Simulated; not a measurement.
# SnI2 (model cell, started as fluorite): a soft mode frozen in

Wanted: the energy along a soft mode of SnI2 (model cell, started as fluorite) and the structure at the end.

Program: an electronic-structure code. Level of theory: DFT r2SCAN, scalar-relativistic, plane waves, PAW. Results are calculated unless marked as measured.

The structure was built from a prototype and need not be the compound's stable phase.

## 1. The starting structure

The structure is cubic, space group Fm-3m (No. 225). The conventional cell has a = 7.829 Å, b = 7.829 Å, c = 7.829 Å, α = 90.00°, β = 90.00°, γ = 90.00°. Nearest to Sn lie 8 I at 3.39 Å. Nearest to I lie 4 Sn at 3.39 Å. Farther neighbours and most contacts between anions are not listed.

## 2. Response at finite wavevector

The cell comes from relaxations at this level that are not shown. Stability and thermal properties need the whole zone. Linear response on a 2×2×2 q mesh gives force constants as far as a supercell of that size would, and the tensors from the zone-centre run are typed in so that the long-range dipole term is interpolated apart.

Contents of input.yaml:

```yaml
crystal:
  lattice:
    - [0.0, 3.9145805793, 3.9145805793]
    - [3.9145805793, 0.0, 3.9145805793]
    - [3.9145805793, 3.9145805793, 0.0]
  atoms:
    - { symbol: Sn, position: [0.0, 0.0, 0.0] }
    - { symbol: I, position: [0.25, 0.25, 0.25] }
    - { symbol: I, position: [0.75, 0.75, 0.75] }
kpoints:
  mp_grid: { grid: [8, 8, 8] }
hamiltonian:
  xc: r2scan
scf:
  occupations: { method: fixed }
output:
  eigenvalues: true
phonons:
  method: dfpt
  qmesh: [2, 2, 2]
  temperatures: { t_max: 1000, t_step: 50 }
  qpath:
    path:
      - [[0.0, 0.0, 0.0], [0.5, 0.0, 0.5], [0.625, 0.25, 0.625]]
      - [[0.375, 0.375, 0.75], [0.0, 0.0, 0.0], [0.5, 0.5, 0.5], [0.5, 0.25, 0.75], [0.5, 0.0, 0.5]]
    npoints: 10
  non_analytic_term:
    high_frequency_dielectric_tensor: [[7.5828, 0.0, 0.0], [0.0, 7.5828, 0.0], [0.0, 0.0, 7.5828]]
    born_effective_charges:
      - { species: Sn, tensor: [[4.5453, 0.0, 0.0], [0.0, 4.5453, 0.0], [0.0, 0.0, 4.5453]] }
      - { species: I, tensor: [[-2.2726, 0.0, 0.0], [0.0, -2.2726, 0.0], [0.0, 0.0, -2.2726]] }
      - { species: I, tensor: [[-2.2726, 0.0, 0.0], [0.0, -2.2726, 0.0], [0.0, 0.0, -2.2726]] }
    source: "zone-centre run at this cell"
```

Run with:

```bash
dft run input.yaml --threads 4 --pin off --max-ram 7168MiB --backend cpu --events-out ev --progress --plain --runs-dir out
```

Numbers of over 12 decimals in the logs are rounded to 6 here.

What it wrote:

```text
Warning: phonons: the dynamical matrix that this run interpolates holds no multipole term above the dipole-dipole one, and a site of this crystal is no centre of inversion, so its interpolated transverse optical and acoustic branches and sound speeds can stay off near Gamma, and the density of states and the thermodynamics with them. What a run solves at a wave vector of phonons.qpoints, Gamma apart, where the deck admits one, is free of this, and under fd what a larger phonons.supercell samples
Engine: dft, aarch64-unknown-linux-gnu
Pseudopotentials: kind: paw
Pseudopotential: Sn, paw, valence charge 14, recommended cutoff 500 eV (meta_gga), Sn.paw
Pseudopotential: I, paw, valence charge 17, recommended cutoff 500 eV (meta_gga), I.paw
Functional definition: r2SCAN
  parameter k0 = 0.174
  parameter k1 = 0.065
  parameter a1 = 4.9479
  exchange = r2scan_x(k0 = k0, k1 = k1, a1 = a1)
  correlation = r2scan_c
Crystal: 3 atoms, lattice volume = 119.974 Å³
Basis set: ecut = 500 eV, 3071 PW (Γ), exchange–correlation on 225×225×225 points (125 copies of the dense FFT grid, shifted against one another)
Bands: 29, of which v1, the nominal top of the filled ones, is band 24 counted from 1 (23 counted from 0)
Symmetry: 48 space group operations
k-points: 95 of 512 (irreducible under 4 space group operations, time reversal used)
Non-local potential: Sn, projectors of the file, l = 0: 2, l = 1: 2, l = 2: 2, l = 3: 2
Non-local potential: I, projectors of the file, l = 0: 2, l = 1: 2, l = 2: 2, l = 3: 2
PAW form: soft (Blöchl's): semilocal exchange-correlation on the pseudo side does not see the compensation charge
PAW frozen core: Sn, regenerated for the run's functional (the file was generated under x = pbe(κ = 0.804, μ = 0.219515), c = pbe(β = 0.066725))
PAW frozen core: I, regenerated for the run's functional (the file was generated under x = pbe(κ = 0.804, μ = 0.219515), c = pbe(β = 0.066725))
PAW one-centre angular grid: Sn, 590 points (default); XC on 249 of its mesh's 2787 points in the sphere
PAW one-centre angular grid: I, 590 points (default); XC on 160 Gauss nodes
Initial density: superposition of atomic densities (neutral atoms: chi_scale 0, normalization atom), corrected by the library's trained network
Initial wavefunctions: pseudopotential atomic-orbital guess
Functional: x = r2scan, c = r2scan; τ floored in thin density (d = 2e-4 eV/Å³)
SCF iter   1: F=—  HF=-21095.790475 eV  |F-HF|=—  |Δ(HF+E_count)|=         —  Δρ=2.59e-3  dr2=8.80e-3  dr2_τ=1.65e-3  ethr=1.77e-3  ⟨swp⟩=5.1  Hψ=10225  notcnv=0  defer=236
preconditioner: auto → Resta (q_TF=auto, 2.342 Å⁻¹)  ε∞=3.4  [insulator: Δε(μ)=1.773 eV  Ē_g=9.259 eV  n_scr=26 (ndim 8)  ℏωp=14.4 eV  f_vac=0.129  ε∞_Penn≈3.4]
SCF iter   2: F=—  HF=-21095.797141 eV  |F-HF|=—  |Δ(HF+E_count)|=   6.67e-3  Δρ=1.38e-3  dr2=3.10e-3  dr2_τ=3.49e-5  ethr=1.83e-5  ⟨swp⟩=2.5  Hψ=5109  notcnv=0  defer=264
SCF iter   3: F=—  HF=-21095.797406 eV  |F-HF|=—  |Δ(HF+E_count)|=   2.65e-4  Δρ=4.38e-4  dr2=1.79e-4  dr2_τ=1.26e-5  ethr=6.46e-6  ⟨swp⟩=2.9  Hψ=5299  notcnv=0  defer=264
SCF iter   4: F=—  HF=-21095.797337 eV  |F-HF|=—  |Δ(HF+E_count)|=   6.89e-5  Δρ=1.83e-4  dr2=4.28e-5  dr2_τ=6.63e-7  ethr=3.73e-7  ⟨swp⟩=2.0  Hψ=4940  notcnv=0  defer=264
SCF iter   5: F=—  HF=-21095.797365 eV  |F-HF|=—  |Δ(HF+E_count)|=   2.79e-5  Δρ=4.55e-5  dr2=5.44e-6  dr2_τ=1.24e-7  ethr=8.92e-8  ⟨swp⟩=2.0  Hψ=4940  notcnv=0  defer=222
SCF iter   6: F=—  HF=-21095.797367 eV  |F-HF|=—  |Δ(HF+E_count)|=   1.83e-6  Δρ=1.77e-5  dr2=4.11e-7  dr2_τ=9.07e-9  ethr=1.13e-8  ⟨swp⟩=2.0  Hψ=3419  notcnv=0  defer=204
SCF iter   7: F=—  HF=-21095.797392 eV  |F-HF|=—  |Δ(HF+E_count)|=   2.50e-5  Δρ=6.39e-6  dr2=3.79e-8  dr2_τ=1.30e-9  ethr=8.55e-10  ⟨swp⟩=2.0  Hψ=4967  notcnv=0  defer=178
SCF iter   8: F=—  HF=-21095.797392 eV  |F-HF|=—  |Δ(HF+E_count)|=   8.57e-9  Δρ=9.45e-7  dr2=8.64e-10  dr2_τ=3.19e-11  ethr=7.90e-11  ⟨swp⟩=2.0  Hψ=4940  notcnv=0  defer=179
SCF iter   9: F=—  HF=-21095.797392 eV  |F-HF|=—  |Δ(HF+E_count)|=   1.70e-9  Δρ=3.91e-7  dr2=1.32e-10  dr2_τ=2.98e-12  ethr=1.80e-12  ⟨swp⟩=2.0  Hψ=3984  notcnv=0  defer=179
SCF iter  10: F=-21095.797392 eV  HF=-21095.797392 eV  |F-HF|=3.64e-12  |Δ(HF+E_count)|=  1.82e-11  Δρ=3.42e-8  dr2=1.52e-12  dr2_τ=1.62e-14  ethr=1.00e-12  ⟨swp⟩=13.8  Hψ=21017  notcnv=0
SCF 1 converged in 10 iterations: F = -21095.797392 eV  dr2 = 1.52e-12
  greatest PAW one-centre occupation: 0.999 electrons in one spin orbital (limit 2), on the I atom at site 2 (counted from 0), in its partial waves of l = 2
DFPT response loops at Γ: preconditioner auto → Resta (q_TF=auto, 2.342 Å⁻¹)  ε∞=5.8 (no band partly filled); β = 1.00, the filter's whole step (`scf.mixing.beta` (0.50) is not read by the response loops at its default; to damp them type it under 1.00, their step now; it binds the ground state too); Broyden in place of MSR1
NSCF: frozen V_eff on 29 k-points
NSCF: frozen V_eff on 300 k-points
DFPT response loops at q = (0, 0, -0.5) (fractional): mixed as the last ones told, above
NSCF: frozen V_eff on 190 k-points
DFPT response loops at q = (0, -0.5, -0.5) (fractional): mixed as the last ones told, above
SCF converged after 10 iterations
Free energy (F): -21095.797392 eV
Harris-Foulkes:  -21095.797392 eV  (|F-HF|=3.64e-12)
Internal energy: -21095.797392 eV  (E = F + TS)
E sigma→0 (E₀):  -21095.797392 eV
Fermi energy:    5.314861 eV
--- Per-component energies (eV) ---
  E_band       = -946.138602
  E_kinetic    = 560.010066
  E_local      = -5177.042949  (includes V_loc(G=0)·N_el)
  E_nonlocal   = -215.609226
  E_hartree    = 2727.675666
  E_xc         = -616.890847
  E_vxc        = -383.338453  (∫ρ·V_xc dr)
  E_paw        = -13830.086103  (= ΣΔE_a)
  E_vpaw       = -1208.211287  (= ΣTr[D̂ρ^β])
  E_aug_tail   = -0.000056  (compensation charges beyond the density's cutoff)
  E_vtau       = 22.701945  (kinetic-family band-sum trace: ∫τ·v_τ [+ j·A + Jᵃ·Aᵃ] dr)
  E_ewald      = -4544.735370
  E_core_change = 0.881426  (= ΣΔE_core)
  E_smearing   = -0.000000  (= −TS)
  E_closure    = -0.000000  (closes the sum)
  Σ components = -21095.797392   (vs F -21095.797392, Δ=0.00e0)
--- Band table (eV; the first three rows and the last of 95) ---
  k-point 0: bands = [... 20 lower, 2.9053, 3.9834, 3.9834, 3.9834, 7.3355, 7.3355, 7.3355, 11.5080, ... 1 higher]
  k-point 1: bands = [... 20 lower, 2.8858, 3.9244, 3.9244, 4.3767, 7.4195, 7.4674, 7.4674, 11.7608, ... 1 higher]
  k-point 2: bands = [... 20 lower, 2.8511, 3.7717, 3.7717, 4.8687, 7.8365, 7.8365, 7.9050, 12.3945, ... 1 higher]
  k-point 94: bands = [... 20 lower, 3.0162, 4.2197, 5.0943, 5.1618, 8.5562, 8.7356, 8.7356, 11.9649, ... 1 higher]
--- Phonons (Γ-DFPT): 2 representative perturbations + reference, on 95 of 512 k-points (Σ response iterations 16) ---
  k mesh reduced under 4 symmetry operations, with k and −k counted as one. Each operation leaves every solved perturbation unchanged. A smaller set is not considered because the functional reads the kinetic-energy density
  ASR residual: 2.103e-4 → 0.000e0 eV/Å²; symmetrization residual: 2.055e-4 eV/Å²
  ASR residual per site (eV/Å²): 2.10e-4 1.25e-4 1.25e-4
  Γ frequencies (cm⁻¹): -33.81 -33.81 -33.81 0.00 0.00 0.00 88.13 88.13 88.13
--- Phonons (arbitrary-q DFPT): 3 irreducible q on the 2×2×2 mesh ---
  q = [0.0000, 0.0000, 0.0000] (star 1, of the zone-centre solve; hermiticity 2.17e-4, symmetrization 1.32e-10): -33.81 -33.81 -33.81 -0.00 -0.00 0.00 88.13 88.13 88.13
  q = [0.0000, 0.0000, -0.5000] (star 4, 2 solved perturbations on 150 of 512 k-point pairs; hermiticity 5.51e-5, symmetrization 2.31e-11): -47.12 -47.12 43.38 53.37 53.37 73.09 73.09 79.34 81.15
  q = [0.0000, -0.5000, -0.5000] (star 3, 4 solved perturbations in 308 linear systems a pass and spin channel, the states on 95 of 512 k-point pairs; hermiticity 2.21e-5, symmetrization 4.78e-12): -52.31 -52.31 -37.66 11.23 11.23 78.31 78.31 100.15 102.20
  sum rule: each row above includes the acoustic sum rule's correction from the zone centre's row sums; it moved no ω² by more than (0.69 cm⁻¹)²
  mesh force constants: q→R imaginary residual 7.98e-17; ASR residual 2.103e-4 → 0.000e0 eV/Å²; symmetrization residual 1.776e-15 eV/Å²
  interpolated dispersion: 63 rows × 9 modes
  density of states and harmonic sums: on the 14×14×14 q-mesh, interpolated from the force constants of a 2×2×2 supercell (with the dipole–dipole term of supplied tensors)
  largest difference from the sums on the solved wave vectors: F 1.64e-1 eV, S 2.23e-4 and C_V 5.92e-5 eV/K
  zero-point energy: 0.026369 eV/cell   skipped modes (ω ≤ 0): 234, of them read as no rigid motion or as one in doubt: 231 (2.187e0 modes/cell left out, lowest -53.56 cm⁻¹)   left out of the sums: 2.43e-1 of the cell's modes: C_V's classical limit lies that fraction below 3 k_B per atom; for a crystal, a wire or a layer, F and S can be off by more, and a phonons.interpolated_qmesh denser along its periods is the remedy for the sampling
```

Run time: 10 min. Hardware: 4 threads of Arm Neoverse V1, shared host; peak memory 4.6 GiB; 41 min of CPU time.

In the SCF lines HF is the Harris–Foulkes energy and dr2 the Hartree energy of the density residual, in eV; the loop may stop once dr2 is under the threshold and the program's other checks hold. Hψ counts applications of the Hamiltonian.

This step gave:

| Property | Result |
| --- | --- |
| gap on the k-mesh | 1.762 eV |
| volume per atom | 39.99 Å³ |
| sum-rule residual before enforcement | 2.10e-4 eV/Å² |
| lowest frequency on the path | -53.63 cm⁻¹ |
| point group | m-3m |
| highest frequency on the path or at a solved wavevector | 112.6 cm⁻¹ |
| highest optical mode at the zone centre (no LO-TO term) | 88.13 cm⁻¹ |
| lowest optical zone-centre mode | -33.81 cm⁻¹ |
| lowest mode on the q mesh (acoustic modes at Γ apart) | -52.31 cm⁻¹ |

Frequencies (cm⁻¹) solved at each irreducible wavevector; negative means imaginary. Frequencies by wavevector, by row:

| q in reciprocal lattice units | star | mode 1 | mode 2 | mode 3 | mode 4 | mode 5 | mode 6 | mode 7 | mode 8 | mode 9 |
| --- | --- | --- | --- | --- | --- | --- | --- | --- | --- | --- |
| 0 0 0 | 1 | -33.8 | -33.8 | -33.8 | 0 | 0 | 0 | 88.1 | 88.1 | 88.1 |
| 0 0 -0.5 | 4 | -47.1 | -47.1 | 43.4 | 53.4 | 53.4 | 73.1 | 73.1 | 79.3 | 81.2 |
| 0 -0.5 -0.5 | 3 | -52.3 | -52.3 | -37.7 | 11.2 | 11.2 | 78.3 | 78.3 | 100.2 | 102.2 |

Interpolated from a 2×2×2 q mesh, with the LO-TO term (at Γ the limit along the path; where Γ stands inside the path, tables give the limit on arrival). Phonon branches along the path, in cm⁻¹:

| point | branch 1 | branch 2 | branch 3 | branch 4 | branch 5 | branch 6 | branch 7 | branch 8 | branch 9 |
| --- | --- | --- | --- | --- | --- | --- | --- | --- | --- |
| Γ | -34 | -34 | 0 | 0 | 0 | 88 | 88 | 88 | 113 |
| halfway | -50 | -50 | 19 | 19 | 58 | 66 | 84 | 84 | 109 |
| X | -52 | -52 | -38 | 11 | 11 | 78 | 78 | 100 | 102 |
| halfway | -51 | -47 | -35 | 18 | 18 | 78 | 79 | 94 | 101 |
| U | -48 | -30 | -28 | 30 | 31 | 76 | 79 | 80 | 97 |
| jump to K | -48 | -30 | -28 | 30 | 31 | 76 | 79 | 80 | 97 |
| halfway | -44 | -36 | 22 | 44 | 54 | 70 | 72 | 85 | 97 |
| Γ | -34 | -34 | 0 | 0 | 0 | 88 | 88 | 88 | 113 |
| halfway | -40 | -40 | 34 | 38 | 38 | 80 | 80 | 81 | 100 |
| L | -47 | -47 | 43 | 53 | 53 | 73 | 73 | 79 | 81 |
| halfway | -48 | -22 | 32 | 40 | 43 | 66 | 69 | 85 | 90 |
| W | -54 | -24 | -19 | 42 | 42 | 68 | 68 | 90 | 93 |
| halfway | -53 | -37 | -33 | -2 | 32 | 74 | 82 | 89 | 99 |
| X | -52 | -52 | -38 | 11 | 11 | 78 | 78 | 100 | 102 |

The phonon branches as a text plot (rows in cm⁻¹):

```
    109 |***********              *********
    102 |           *****        *         **                 ***
     95 |           *  * ********            *          ********
     88 |******   **    *       ***********   **    *********
     81 |  *   *****************  **      ***** ******      *****
     75 |   *   *      ******   **           ********        ***
     68 |    ***           * ****                  **********
     61 |      *            ****
     54 |    **              ** *              *****
     47 |       *           *  ***           **  * ***     *
     40 |   *              * **  *          ***** ********* *
     33 |                 ***     **       **         *    * *
     26 |  *     *      **   ***    *     **           *      *
     19 |    *****     *        **  *    **                    *
     12 | * *     *****    *      ****   *              *      **
      5 | **                         *  *                     *
     -2 |*                            **
     -9 |                                                   **
    -16 |                                              *** *
    -22 |         **       **                         *  ***
    -29 |                **  **                      *      **
    -36 |***        ******     *************        *         ***
    -43 |   *           *  *********        ****  **          *
    -50 |    **************                     *****************
         Γ           X  U|K            Γ         L        W     X
```

Symmetry leaves 3 wavevectors to solve. The lowest mode among them, the acoustic zeros apart, lies at q = (0, -0.5, -0.5) and is imaginary, 52.3i cm⁻¹, so the energy falls along it.

## 3. The mode frozen in, largest atomic shift 0 Å

The mode followed lies at q = (0, -0.5, -0.5) with frequency 52.3i cm⁻¹ and is 2-fold degenerate, the softest among the wavevectors solved. At small amplitude the distorted cell has space group no. 63 by a symmetry search on the positions. The undistorted cell that holds it gives the zero of energy on the same k mesh.

System of this step: SnI2 (model cell, started as fluorite). The structure is cubic, space group Fm-3m (No. 225). Conventional cell: a = 7.829 Å, b = 7.829 Å, c = 7.829 Å, α = 90.00°, β = 90.00°, γ = 90.00°. Nearest to Sn lie 8 I at 3.39 Å. Nearest to I lie 4 Sn at 3.39 Å. Farther neighbours and most contacts between anions are not listed.

Contents of input.yaml:

```yaml
crystal:
  lattice:
    - [0.0, -3.9145805793, -3.9145805793]
    - [0.0, 3.9145805793, -3.9145805793]
    - [7.8291611585, 0.0, 0.0]
  atoms:
    - { symbol: Sn, position: [0.0, 0.0, 0.0] }
    - { symbol: Sn, position: [0.5, 0.5, 0.5] }
    - { symbol: I, position: [0.0, 0.5, 0.75] }
    - { symbol: I, position: [0.5, 0.0, 0.25] }
    - { symbol: I, position: [1.0, 0.5, 0.25] }
    - { symbol: I, position: [0.5, 0.0, 0.75] }
kpoints:
  mp_grid: { grid: [4, 4, 4] }
hamiltonian:
  xc: r2scan
scf:
  occupations: { method: gaussian, width: 0.02 }
output:
  forces: true
  stress: true
  eigenvalues: true
```

What it wrote:

```text
[...]
Crystal: 6 atoms, lattice volume = 239.947 Å³
Basis set: ecut = 500 eV, 6097 PW (Γ), exchange–correlation on 180×180×240 points (64 copies of the dense FFT grid, shifted against one another)
Bands: 58, of which v1, the nominal top of the filled ones, is band 48 counted from 1 (47 counted from 0)
Symmetry: 32 space group operations
[...]
k-points: 18 of 64
[...]
k-point 0: bands = [... 44 lower, 3.9840, 4.9573, 4.9573, 5.3160, 7.3356, 7.3356, 7.3356, 7.4349, ... 3 higher]
  k-point 1: bands = [... 44 lower, 4.1843, 4.8319, 4.8319, 4.8573, 7.1651, 7.2770, 7.6499, 7.6499, ... 3 higher]
  k-point 2: bands = [... 44 lower, 4.5307, 4.5307, 4.5307, 4.5307, 7.0762, 7.0762, 8.3915, 8.3915, ... 3 higher]
  k-point 17: bands = [... 44 lower, 5.0954, 5.0954, 5.1629, 5.1629, 8.5560, 8.5560, 8.7354, 8.7354, ... 3 higher]
[key lines of the parts left out:]
SCF converged after 7 iterations
Free energy (F): -42191.591315 eV
Fermi energy:    6.196001 eV
P = ⅓ Tr σ = 0.0045 GPa (0.045 kbar)
```

Elapsed: 8.7 s, on 4 threads; peak memory 1.2 GiB.

Numbers from this step:

| Quantity | Value |
| --- | --- |
| pressure | 0.004549 GPa |
| gap on the k-mesh | 1.760 eV |
| energy from the undistorted cell | 0 meV/atom |

At this level the gap is 1.76 eV on the k-mesh of the self-consistent run, which can miss the band edges.

## 4. The mode frozen in, largest atomic shift 0.45 Å

The atoms are moved along the unstable eigenvector, the largest shift by 0.45 Å, with the cell fixed.

input.yaml, the sections that differ from step 3:

```yaml
crystal:
  lattice:
    - [0.0, -3.9145805793, -3.9145805793]
    - [0.0, 3.9145805793, -3.9145805793]
    - [7.8291611585, 0.0, 0.0]
  atoms:
    - { symbol: Sn, position: [0.057477422, 0.057477422, 0.0] }
    - { symbol: Sn, position: [0.442522578, 0.442522578, 0.5] }
    - { symbol: I, position: [0.0068901192, 0.4931098808, 0.75] }
    - { symbol: I, position: [0.4931098808, 0.0068901192, 0.25] }
    - { symbol: I, position: [1.0068901192, 0.4931098808, 0.25] }
    - { symbol: I, position: [0.4931098808, 0.0068901192, 0.75] }
# kpoints, hamiltonian, scf, output: as in step 3
```

What it wrote:

```text
[...]
Crystal: 6 atoms, lattice volume = 239.947 Å³
Basis set: ecut = 500 eV, 6097 PW (Γ), exchange–correlation on 180×180×240 points (64 copies of the dense FFT grid, shifted against one another)
Bands: 58, of which v1, the nominal top of the filled ones, is band 48 counted from 1 (47 counted from 0)
Symmetry: 8 space group operations
[...]
k-points: 21 of 64
[...]
k-point 0: bands = [... 44 lower, 4.3732, 4.8616, 4.9657, 5.1647, 7.1496, 7.5333, 7.7781, 7.9988, ... 3 higher]
  k-point 1: bands = [... 44 lower, 4.3971, 4.7066, 4.7417, 4.8118, 7.4674, 7.6117, 7.8267, 7.8991, ... 3 higher]
  k-point 2: bands = [... 44 lower, 4.4694, 4.4694, 4.5210, 4.5210, 7.5479, 7.5479, 8.2928, 8.2928, ... 3 higher]
  k-point 20: bands = [... 44 lower, 4.9514, 4.9514, 5.1043, 5.1043, 8.4132, 8.4132, 9.1702, 9.1702, ... 3 higher]
[key lines of the parts left out:]
SCF converged after 7 iterations
Free energy (F): -42191.715857 eV
Fermi energy:    6.212444 eV
P = ⅓ Tr σ = 1.4344 GPa (14.344 kbar)
```

It took 11 s on 4 threads; peak memory 1.3 GiB.

Numbers from this step:

```
pressure                         : 1.434 GPa
gap on the k-mesh                : 1.711 eV
energy from the undistorted cell : -20.76 meV/atom
```

The energy, extrapolated to zero smearing, is -20.76 meV/atom against the undistorted cell.

The run ends at a pressure of 1.43 GPa, with forces up to 0.14 eV/Å.

## 5. Energy along the mode, all amplitudes (two of the runs are shown above)

An imaginary frequency means negative curvature, so the energy should fall and then rise again as anharmonic terms take over.

This step gave:

```yaml
depth_at_the_lowest_point_sampled: 20.76 meV/atom
largest_atomic_shift_at_that_point: 0.45 Å
```

Table of energy from the parent by largest atomic shift:

| largest atomic shift (Å) | energy from the parent (meV/atom) |
| --- | --- |
| 0.000 | 0 |
| 0.040 | -0.33 |
| 0.080 | -1.30 |
| 0.140 | -3.85 |
| 0.220 | -8.73 |
| 0.320 | -15.5 |
| 0.450 | -20.8 |
| 0.600 | -12.7 |

Displacement at unit largest shift by atom:

| atom | x (Å) | y (Å) | z (Å) | size |
| --- | --- | --- | --- | --- |
| Sn1 | 0.00 | 0.00 | -1.00 | 1.00 |
| Sn2 | 0.00 | 0.00 | 1.00 | 1.00 |
| I3 | 0.00 | -0.12 | 0.00 | 0.12 |
| I4 | 0.00 | 0.12 | 0.00 | 0.12 |
| I5 | 0.00 | -0.12 | 0.00 | 0.12 |
| I6 | 0.00 | 0.12 | 0.00 | 0.12 |

The lowest of the steps tried is at 0.45 Å, 20.8 meV/atom below the parent; the bottom of the well need not coincide with a step.

(Part 1 of 2 ends here.)

[Logs are printed without paths, hosts, clocks, repeated set-up lines and the standing remarks that a program may print on its own settings, such as how far it seeks lower states.]

[Hosts, paths, dates, database ids (printed as entryN), source tags and the programs' standing remarks are cut or masked in the printed files.]
